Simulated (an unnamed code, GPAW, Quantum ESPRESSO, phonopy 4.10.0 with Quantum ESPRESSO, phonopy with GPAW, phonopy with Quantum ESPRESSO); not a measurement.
# K3TeBr (Pm-3m): frozen phonons in the unit cell

Aim: the zone-centre modes of K3TeBr (Pm-3m) from the forces on displaced atoms, in more than one program.

Method: DFT PBEsol, plane waves, GBRV ultrasoft pseudopotentials (first level), in Quantum ESPRESSO 7.5.

The structure was built from a prototype and need not be the compound's stable phase.

## (1) Set-up

The structure is cubic, space group Pm-3m (No. 221). The conventional cell has a = 6.821 Å, b = 6.821 Å, c = 6.821 Å, α = 90.00°, β = 90.00°, γ = 90.00°. Nearest to Br lie 12 K at 4.82 Å. Nearest to Te lie 6 K at 3.41 Å. Nearest to K lie 2 Te at 3.41 Å. Farther neighbours and most contacts between anions are not listed.

## (2) A probe with smearing

A cheap run with smearing and empty bands tells whether the crystal has a gap, which sets the smearing width and the k meshes later on.

This step: DFT PBEsol, scalar-relativistic, plane waves, PAW; PAW set soft_1 (unnamed code).

Contents of input.yaml:

```yaml
crystal:
  lattice:
    - [6.821, 0.0, 0.0]
    - [0.0, 6.821, 0.0]
    - [0.0, 0.0, 6.821]
  atoms:
    - { symbol: Br, position: [0.0, 0.0, 0.0] }
    - { symbol: Te, position: [0.5, 0.5, 0.5] }
    - { symbol: K, position: [0.5, 0.5, 0.0] }
    - { symbol: K, position: [0.5, 0.0, 0.5] }
    - { symbol: K, position: [0.0, 0.5, 0.5] }
kpoints:
  mp_grid: { grid: [4, 4, 4] }
hamiltonian:
  xc: pbesol
  pseudopotentials: { kind: paw, paw: { folder: soft_1 }, xc_functional: pbe }
scf:
  occupations: { method: gaussian, width: 0.1 }
output:
  forces: true
  stress: true
  eigenvalues: true
```

Launch:

```bash
$ dft run input.yaml --threads 4 --pin off --max-ram 9216MiB --backend cpu --events-out ev --progress --plain --runs-dir out
```

Numbers of over 12 decimals in the logs are rounded to 6 here.

Log:

```text
Engine: dft, x86_64-unknown-linux-gnu
Pseudopotentials: kind: paw
Pseudopotential: Br, paw, valence charge 7, recommended cutoff 420 eV (normal), soft_1/Br.paw
Pseudopotential: Te, paw, valence charge 16, recommended cutoff 420 eV (normal), soft_1/Te.paw
Pseudopotential: K, paw, valence charge 9, recommended cutoff 420 eV (normal), soft_1/K.paw
Functional definition: PBEsol
  exchange = pbesol_x
  correlation = pbesol_c
Crystal: 5 atoms, lattice volume = 317.354 Å³
Basis set: ecut = 420 eV, 6187 PW (Γ), exchange–correlation on 96×96×96 points (8 copies of the dense FFT grid, shifted against one another)
Bands: 30, of which v1, the nominal top of the filled ones, is band 25 counted from 1 (24 counted from 0)
Symmetry: 48 space group operations
Space group: Pm-3m (ITA 221), of the structure as read, at distance tolerance 6.8e-5 Å
k-points: 10 of 64
Non-local potential: Br, projectors of the file, l = 0: 2, l = 1: 2, l = 2: 2
[...]
Σ components = -14191.179127   (vs F -14191.179127, Δ=0.00e0)
--- Forces (eV/Å), atoms counted from 1 ---
  atom   1  Br    -0.00000000    -0.00000000    -0.00000000
  atom   2  Te     0.00000000     0.00000000     0.00000000
  atom   3  K      0.00000000    -0.00000000    -0.00000000
  atom   4  K      0.00000000    -0.00000000     0.00000000
  atom   5  K      0.00000000    -0.00000000     0.00000000
  max |Σ_I F_I| component: 7.25e-29 eV/Å
--- Stress (GPa, compression-positive) ---
       -0.985949       0.000000       0.000000
        0.000000      -0.985949       0.000000
        0.000000       0.000000      -0.985949
  P = ⅓ Tr σ = -0.9859 GPa (-9.859 kbar)
--- Band table (eV; the first three rows and the last of 10) ---
  k-point 0: bands = [... 21 lower, -0.5925, 0.2123, 0.2123, 0.2123, 2.1241, 4.1603, 4.1603, 4.8189]
  k-point 1: bands = [... 21 lower, -0.5840, -0.0850, 0.1845, 0.1845, 2.5280, 4.1522, 4.3999, 4.8785]
  k-point 2: bands = [... 21 lower, -0.5751, -0.3355, 0.1566, 0.1566, 3.3045, 3.4759, 4.9366, 4.9366]
  k-point 9: bands = [... 21 lower, -0.6267, -0.3534, -0.3534, -0.3534, 4.5235, 4.5235, 4.5235, 4.7709]
[key lines of the parts left out:]
SCF converged after 9 iterations
Free energy (F): -14191.179127 eV
Fermi energy:    1.171091 eV
```

Elapsed: 2.6 s, on 4 threads of Intel Xeon at 2.70GHz, shared host; peak memory 0.64 GiB.

Numbers from this step:

```
pressure          : -0.9859 GPa
gap on the k-mesh : 1.912 eV
volume per atom   : 63.47 Å³
```

A gap of 1.9 eV opens on this mesh, so the crystal is taken as an insulator; the start stands at -0.99 GPa.

## (3) Relaxing the cell, Quantum ESPRESSO PBEsol

A level has its own equilibrium cell, which is sought here; levels that aren't relaxed below take the first one's cell. Plane waves with GBRV ultrasoft potentials: the basis doesn't move with the atoms and converges with the cutoff.

This step: DFT PBEsol, plane waves, GBRV ultrasoft pseudopotentials (Quantum ESPRESSO 7.5).

Contents of relax.py:

```python
import os
import numpy as np
from ase.io import read, write
from ase.calculators.espresso import Espresso, EspressoProfile
from ase.constraints import FixSymmetry
from ase.optimize import BFGS
from ase.filters import FrechetCellFilter

def calculator(label):
    return Espresso(profile=EspressoProfile(command='mpirun -n 4 pw.x -nk 4', pseudo_dir=os.path.abspath('pseudo')), directory=label,
                    pseudopotentials={'Br': 'Br.upf', 'Te': 'Te.upf', 'K': 'K.upf'}, kpts=(4, 4, 4),
                    input_data=dict(ecutwfc=54.0, ecutrho=324.0, occupations='smearing', smearing='gaussian', degauss=0.002, conv_thr=1e-10,
                                    mixing_beta=0.7, electron_maxstep=200, tprnfor=True, tstress=True, disk_io='none'))

atoms = read('POSCAR')
atoms.set_constraint(FixSymmetry(atoms, symprec=1e-3))
atoms.calc = calculator('relax')
opt = BFGS(FrechetCellFilter(atoms), trajectory='relax.traj')
if not opt.run(fmax=0.002, steps=80):
    raise RuntimeError('relaxation not converged')
print('cell', atoms.cell.cellpar().round(4), 'volume per atom', round(atoms.get_volume() / len(atoms), 4))
```

Contents of POSCAR:

```
Br Te K 
 1.0000000000000000
     6.8209999999999997    0.0000000000000000    0.0000000000000000
     0.0000000000000000    6.8209999999999997    0.0000000000000000
     0.0000000000000000    0.0000000000000000    6.8209999999999997
 Br  Te  K  
   1   1   3
Direct
  0.0000000000000000  0.0000000000000000  0.0000000000000000
  0.5000000000000000  0.5000000000000000  0.5000000000000000
  0.5000000000000000  0.5000000000000000  0.0000000000000000
  0.5000000000000000  0.0000000000000000  0.5000000000000000
  0.0000000000000000  0.5000000000000000  0.5000000000000000
```

Launch:

```bash
$ python relax.py
```

Log:

```text
[clock times left out]
Step          Energy          fmax
BFGS:    0    -3239.219770        0.392432
BFGS:    1    -3239.226300        0.385364
BFGS:    2    -3239.369032        0.079278
BFGS:    3    -3239.373679        0.016179
BFGS:    4    -3239.373967        0.000653
cell [ 6.4901  6.4901  6.4901 90.     90.     90.    ] volume per atom 54.6749
```

Step by step:

```csv
step,energy less that of the first step (eV),volume (Å³)
1,0.0000,317.35
2,-0.0065,316.29
3,-0.1493,280.52
4,-0.1539,271.94
5,-0.1542,273.37
```

| conventional cell, symmetrised | before | after | change |
| --- | --- | --- | --- |
| a (Å) | 6.821 | 6.490 | -4.9 % |
| b (Å) | 6.821 | 6.490 | -4.9 % |
| c (Å) | 6.821 | 6.490 | -4.9 % |
| volume (Å³/atom) | 63.47 | 54.67 | -13.9 % |

Final coordinates:

```
Br Te K
1.0
     6.49012    0.00000    0.00000
     0.00000    6.49012    0.00000
     0.00000    0.00000    6.49012
Br Te K
1 1 3
Direct
  0.00000 0.00000 0.00000
  0.50000 0.50000 0.50000
  0.50000 0.50000 0.00000
  0.50000 0.00000 0.50000
  0.00000 0.50000 0.50000
```

Numbers from this step:

```yaml
volume_per_atom: 54.67 Å³
```

The cutoff is raised for this step, since the stress converges more slowly than the forces and a low one would shrink the cell.

## (4) Displaced cells, Quantum ESPRESSO PBEsol (own cell)

At the zone centre all cells move alike, so single atoms of the unit cell are moved, by 0.02 Å along the few directions that symmetry leaves unlike.

Contents of forces.py:

```python
import os
import numpy as np
from ase.io import read, write
from ase.calculators.espresso import Espresso, EspressoProfile
from glob import glob

def calculator(label):
    return Espresso(profile=EspressoProfile(command='mpirun -n 4 pw.x -nk 4', pseudo_dir=os.path.abspath('pseudo')), directory=label,
                    pseudopotentials={'Br': 'Br.upf', 'Te': 'Te.upf', 'K': 'K.upf'}, kpts=(4, 4, 4),
                    input_data=dict(ecutwfc=40.0, ecutrho=240.0, occupations='smearing', smearing='gaussian', degauss=0.002, conv_thr=1e-10,
                                    mixing_beta=0.7, electron_maxstep=200, tprnfor=True, tstress=False, disk_io='none'))

forces = []
for name in sorted(glob('POSCAR-*')):
    atoms = read(name, format='vasp')
    atoms.calc = calculator(name.replace('POSCAR', 'disp'))
    forces.append(atoms.get_forces())
    print(name, 'energy', round(atoms.get_potential_energy(), 6), 'eV  largest force', round(float(abs(forces[-1]).max()), 5), 'eV/A', flush=True)
np.save('forces.npy', np.array(forces))
```

Contents of POSCAR:

```
Br Te K 
 1.0000000000000000
     6.4901172000000020    0.0000000000000000    0.0000000000000000
     0.0000000000000000    6.4901172000000020    0.0000000000000000
     0.0000000000000000    0.0000000000000000    6.4901172000000020
 Br  Te  K  
   1   1   3
Direct
  0.0000000000000000  0.0000000000000000  0.0000000000000000
  0.5000000000000000  0.5000000000000000  0.5000000000000000
  0.5000000000000000  0.5000000000000000  0.0000000000000000
  0.5000000000000000  0.0000000000000000  0.5000000000000000
  0.0000000000000000  0.5000000000000000  0.5000000000000000
```

Contents of displace.py:

```python
import phonopy
from phonopy.interface.calculator import read_crystal_structure, write_supercells_with_displacements

cell, info = read_crystal_structure('POSCAR', interface_mode='vasp')
ph = phonopy.Phonopy(cell, supercell_matrix=[1, 1, 1], primitive_matrix='P')
ph.generate_displacements(distance=0.02)
write_supercells_with_displacements('vasp', ph.supercell, ph.supercells_with_displacements)
ph.save('phonopy_disp.yaml')
print(len(ph.supercells_with_displacements), 'displaced supercells of', len(ph.supercell), 'atoms')
```

Launch:

```bash
$ python displace.py
$ python forces.py
```

Log:

```text
POSCAR-001 energy -3239.280337 eV  largest force 0.00662 eV/A
POSCAR-002 energy -3239.279588 eV  largest force 0.07015 eV/A
POSCAR-003 energy -3239.279912 eV  largest force 0.05538 eV/A
```

The largest force components lie between 0.0066 and 0.070 eV/Å. The forces are taken at 40 Ry, well under the cutoff of the relaxation, so they carry a larger basis error.

## (5) Force constants by phonopy, Quantum ESPRESSO PBEsol (own cell)

Forces over shifts give the constants, symmetry fills in the rest, and the drift of the forces is removed so that the acoustic modes vanish at Γ.

Contents of phonons.py:

```python
import numpy as np
import phonopy

ph = phonopy.load('phonopy_disp.yaml', produce_fc=False, is_nac=False)
f = np.load('forces.npy')
ph.forces = f - f.mean(axis=1, keepdims=True)
ph.produce_force_constants()
ph.symmetrize_force_constants()
ph.run_qpoints([[0, 0, 0]])
print('THz', np.round(ph.qpoints.frequencies[0], 3))
ph.set_irreps([0, 0, 0], degeneracy_tolerance=0.05)
ph.show_irreps()
```

Launch:

```bash
$ python phonons.py
```

Log:

```text
THz [-1.666 -1.666 -1.666 -1.143 -1.143 -1.143 -0.    -0.     0.     1.58
  1.58   1.58   5.488  5.488  5.488]

-------------------------------
  Irreducible representations
-------------------------------
q-point: [0. 0. 0.]
Point group: m-3m
Point group at q-point: m-3m

Original rotation matrices:

     1         2         3         4         5         6
 --------  --------  --------  --------  --------  --------
  1  0  0  -1  0  0   0 -1  0   0  1  0  -1  0  0   1  0  0
  0  1  0   0 -1  0   1  0  0  -1  0  0   0 -1  0   0  1  0
  0  0  1   0  0 -1   0  0  1   0  0 -1   0  0  1   0  0 -1

     7         8         9        10        11        12
 --------  --------  --------  --------  --------  --------
  0  1  0   0 -1  0   1  0  0  -1  0  0   0 -1  0   0  1  0
 -1  0  0   1  0  0   0 -1  0   0  1  0  -1  0  0   1  0  0
  0  0  1   0  0 -1   0  0 -1   0  0  1   0  0 -1   0  0  1

    13        14        15        16        17        18
 --------  --------  --------  --------  --------  --------
 -1  0  0   1  0  0   0  1  0   0 -1  0   0  0  1   0  0 -1
  0  1  0   0 -1  0   1  0  0  -1  0  0   1  0  0  -1  0  0
  0  0 -1   0  0  1   0  0 -1   0  0  1   0  1  0   0 -1  0

    19        20        21        22        23        24
 --------  --------  --------  --------  --------  --------
  0  0  1   0  0 -1   0  0  1   0  0 -1   0  0  1   0  0 -1
  0 -1  0   0  1  0  -1  0  0   1  0  0   0  1  0   0 -1  0
  1  0  0  -1  0  0   0 -1  0   0  1  0  -1  0  0   1  0  0

    25        26        27        28        29        30
 --------  --------  --------  --------  --------  --------
  0  0 -1   0  0  1   0  0 -1   0  0  1   0  0 -1   0  0  1
  1  0  0  -1  0  0   0 -1  0   0  1  0  -1  0  0   1  0  0
  0 -1  0   0  1  0  -1  0  0   1  0  0   0  1  0   0 -1  0

    31        32        33        34        35        36
 --------  --------  --------  --------  --------  --------
  0  0 -1   0  0  1   0  1  0   0 -1  0   1  0  0  -1  0  0
[...]
37        38        39        40        41        42
 --------  --------  --------  --------  --------  --------
[...]
43        44        45        46        47        48
 --------  --------  --------  --------  --------  --------
[...]
Transformation matrix:

 1.000  0.000  0.000
 0.000  1.000  0.000
 0.000  0.000  1.000

Rotation matrices after transformation matrix:

     E         i        C4        S4       C4^2       sgh
 --------  --------  --------  --------  --------  --------
[...]
C4        S4       C4^2       sgh       C2        sgd
 --------  --------  --------  --------  --------  --------
[...]
C4^2       sgh       C2        sgd       C3        S6
 --------  --------  --------  --------  --------  --------
[...]
C2        sgd       C3        S6        C4        S4
 --------  --------  --------  --------  --------  --------
[...]
C3        S6        C2        sgd       C3        S6
 --------  --------  --------  --------  --------  --------
[...]
C4        S4        C3        S6        C4        S4
 --------  --------  --------  --------  --------  --------
[...]
0  1  0   0 -1  0   0  0  1   0  0 -1   0  0  1   0  0 -1
  1  0  0  -1  0  0   1  0  0  -1  0  0   0 -1  0   0  1  0

    C3        S6        C2        sgd       C3        S6
 --------  --------  --------  --------  --------  --------
  0 -1  0   0  1  0  -1  0  0   1  0  0   0 -1  0   0  1  0
  0  0  1   0  0 -1   0  0  1   0  0 -1   0  0 -1   0  0  1
 -1  0  0   1  0  0   0  1  0   0 -1  0   1  0  0  -1  0  0

    C2        sgd       C3        S6        C4        S4
 --------  --------  --------  --------  --------  --------
 -1  0  0   1  0  0   0  1  0   0 -1  0   1  0  0  -1  0  0
  0  0 -1   0  0  1   0  0 -1   0  0  1   0  0 -1   0  0  1
  0 -1  0   0  1  0  -1  0  0   1  0  0   0  1  0   0 -1  0

Character table:

  1 (  -1.666): T1u
    ( 3,   0.0) ( 3, 180.0) ( 1,   0.0) ( 1, 180.0) ( 1, 180.0) ( 1,   0.0)
    ( 1,   0.0) ( 1, 180.0) ( 1, 180.0) ( 1,   0.0) ( 1, 180.0) ( 1,   0.0)
    ( 1, 180.0) ( 1,   0.0) ( 1, 180.0) ( 1,   0.0) ( 0,   0.0) ( 0,   0.0)
    ( 1, 180.0) ( 1,   0.0) ( 0,   0.0) ( 0,   0.0) ( 1,   0.0) ( 1, 180.0)
    ( 0,   0.0) ( 0,   0.0) ( 1, 180.0) ( 1,   0.0) ( 0,   0.0) ( 0,   0.0)
    ( 1,   0.0) ( 1, 180.0) ( 0,   0.0) ( 0,   0.0) ( 1,   0.0) ( 1, 180.0)
    ( 0,   0.0) ( 0,   0.0) ( 1, 180.0) ( 1,   0.0) ( 0,   0.0) ( 0,   0.0)
    ( 1, 180.0) ( 1,   0.0) ( 0,   0.0) ( 0,   0.0) ( 1,   0.0) ( 1, 180.0)

  4 (  -1.143): T2u
    ( 3,   0.0) ( 3, 180.0) ( 1, 180.0) ( 1,   0.0) ( 1, 180.0) ( 1,   0.0)
    ( 1, 180.0) ( 1,   0.0) ( 1, 180.0) ( 1,   0.0) ( 1,   0.0) ( 1, 180.0)
    ( 1, 180.0) ( 1,   0.0) ( 1,   0.0) ( 1, 180.0) ( 0,   0.0) ( 0,   0.0)
    ( 1,   0.0) ( 1, 180.0) ( 0,   0.0) ( 0,   0.0) ( 1, 180.0) ( 1,   0.0)
    ( 0,   0.0) ( 0,   0.0) ( 1,   0.0) ( 1, 180.0) ( 0,   0.0) ( 0,   0.0)
    ( 1, 180.0) ( 1,   0.0) ( 0,   0.0) ( 0,   0.0) ( 1, 180.0) ( 1,   0.0)
    ( 0,   0.0) ( 0,   0.0) ( 1,   0.0) ( 1, 180.0) ( 0,   0.0) ( 0,   0.0)
    ( 1,   0.0) ( 1, 180.0) ( 0,   0.0) ( 0,   0.0) ( 1, 180.0) ( 1,   0.0)

  7 (   0.000): T1u
[...]
10 (   1.580): T1u
[...]
13 (   5.488): T1u
    ( 3,   0.0) ( 3, 180.0) ( 1,   0.0) ( 1, 180.0) ( 1, 180.0) ( 1,   0.0)
    ( 1,   0.0) ( 1, 180.0) ( 1, 180.0) ( 1,   0.0) ( 1, 180.0) ( 1,   0.0)
    ( 1, 180.0) ( 1,   0.0) ( 1, 180.0) ( 1,   0.0) ( 0,   0.0) ( 0,   0.0)
    ( 1, 180.0) ( 1,   0.0) ( 0,   0.0) ( 0,   0.0) ( 1,   0.0) ( 1, 180.0)
    ( 0,   0.0) ( 0,   0.0) ( 1, 180.0) ( 1,   0.0) ( 0,   0.0) ( 0,   0.0)
    ( 1,   0.0) ( 1, 180.0) ( 0,   0.0) ( 0,   0.0) ( 1,   0.0) ( 1, 180.0)
    ( 0,   0.0) ( 0,   0.0) ( 1, 180.0) ( 1,   0.0) ( 0,   0.0) ( 0,   0.0)
    ( 1, 180.0) ( 1,   0.0) ( 0,   0.0) ( 0,   0.0) ( 1,   0.0) ( 1, 180.0)
```

Numbers from this step:

| Item | Value |
| --- | --- |
| highest optical zone-centre mode (no LO-TO term) | 183.1 cm⁻¹ |
| lowest optical zone-centre mode | -55.58 cm⁻¹ |

No LO-TO term; unit eigenvectors of the mass-weighted matrix. Modes at Γ, with each element's share of the kinetic energy (negative means imaginary):

```
mode  frequency (cm⁻¹)  symmetry  Br %  Te %  K %
   1             -55.6       T1u    50     0   50
   2             -55.6       T1u    50     0   50
   3             -55.6       T1u    50     0   50
   4             -38.1       T2u     0     0  100
   5             -38.1       T2u     0     0  100
   6             -38.1       T2u     0     0  100
   7               0.0       T1u    25    39   36
   8               0.0       T1u    25    39   36
   9               0.0       T1u    25    39   36
  10              52.7       T1u    25    42   33
  11              52.7       T1u    25    42   33
  12              52.7       T1u    25    42   33
  13             183.1       T1u     0    19   81
  14             183.1       T1u     0    19   81
  15             183.1       T1u     0    19   81
```

Displacements in mode 1 (-55.6 cm⁻¹), the largest set to 1:
```
Br1  0.00  1.00  0.19
Te2  0.00  0.01  0.00
K3   0.00 -1.00 -0.01
K4   0.00 -0.07 -0.19
K5   0.00 -1.00 -0.19
```

Displacements in mode 11 (52.7 cm⁻¹), the largest set to 1:
```
Br1 -0.02 -0.97  0.64
Te2  0.02  0.99 -0.66
K3  -0.02 -1.00 -0.49
K4  -0.02  0.74  0.66
K5   0.01 -1.00  0.66
```

The lowest optical mode at Γ is imaginary, 56i cm⁻¹.

## (6) Relaxing the cell, GPAW LDA

A level has its own equilibrium cell, which is sought here; levels that aren't relaxed below take the first one's cell. Plane waves don't move with the atoms and converge with the cutoff; the PAW setups add fixed atomic parts.

This step: DFT LDA, scalar-relativistic, plane waves, GPAW PAW setups (GPAW 26.7.0).

Contents of relax.py:

```python
import os
import numpy as np
from ase.io import read, write
from gpaw import GPAW, PW, FermiDirac
from ase.constraints import FixSymmetry
from ase.optimize import BFGS
from ase.filters import FrechetCellFilter

def calculator(label):
    return GPAW(mode=PW(650), xc='LDA', kpts={'size': (4, 4, 4), 'gamma': True}, occupations=FermiDirac(0.01),
                convergence={'forces': 1e-4, 'density': 1e-7}, maxiter=200, txt=label + '.txt')

atoms = read('POSCAR')
atoms.set_constraint(FixSymmetry(atoms, symprec=1e-3))
atoms.calc = calculator('relax')
opt = BFGS(FrechetCellFilter(atoms), trajectory='relax.traj')
if not opt.run(fmax=0.002, steps=80):
    raise RuntimeError('relaxation not converged')
print('cell', atoms.cell.cellpar().round(4), 'volume per atom', round(atoms.get_volume() / len(atoms), 4))
```

POSCAR is that of step 4.

Launch:

```bash
$ mpirun -n 4 gpaw python relax.py
```

Log:

```text
[clock times left out]
Step          Energy          fmax
BFGS:    0      -15.119994        0.207189
BFGS:    1      -15.121794        0.201985
BFGS:    2      -15.153918        0.019049
BFGS:    3      -15.154222        0.001506
cell [ 6.3515  6.3515  6.3515 90.     90.     90.    ] volume per atom 51.2461
cell [ 6.3515  6.3515  6.3515 90.     90.     90.    ] volume per atom 51.2461
cell [ 6.3515  6.3515  6.3515 90.     90.     90.    ] volume per atom 51.2461
cell [ 6.3515  6.3515  6.3515 90.     90.     90.    ] volume per atom 51.2461
```

Relaxation path:

| step | energy less that of the first step (eV) | volume (Å³) |
| --- | --- | --- |
| 1 | 0.0000 | 273.37 |
| 2 | -0.0018 | 272.89 |
| 3 | -0.0339 | 254.71 |
| 4 | -0.0342 | 256.23 |

```
conventional cell, symmetrised  before  after  change
                         a (Å)   6.490  6.352  -2.1 %
                         b (Å)   6.490  6.352  -2.1 %
                         c (Å)   6.490  6.352  -2.1 %
              volume (Å³/atom)   54.67  51.25  -6.3 %
```

Final coordinates:

```
CELL_PARAMETERS angstrom
6.35151 0.00000 0.00000
0.00000 6.35151 0.00000
0.00000 0.00000 6.35151
ATOMIC_POSITIONS crystal
Br 0.00000 0.00000 0.00000
Te 0.50000 0.50000 0.50000
K 0.50000 0.50000 0.00000
K 0.50000 0.00000 0.50000
K 0.00000 0.50000 0.50000
```

Numbers from this step:

```
volume per atom : 51.25 Å³
```

Its volume is 6.3 % below that of the first level. The cutoff is raised for this step, since the stress converges more slowly than the forces and a low one would shrink the cell.

(Part 1 of 2 ends here.)

[Host names and launcher messages were left out of these logs when they were recorded.]

[Logs are printed without paths, hosts, clocks, repeated set-up lines and the standing remarks that a program may print on its own settings, such as how far it seeks lower states.]

[Hosts, paths, dates, database ids (printed as entryN), source tags and the programs' standing remarks are cut or masked in the printed files.]
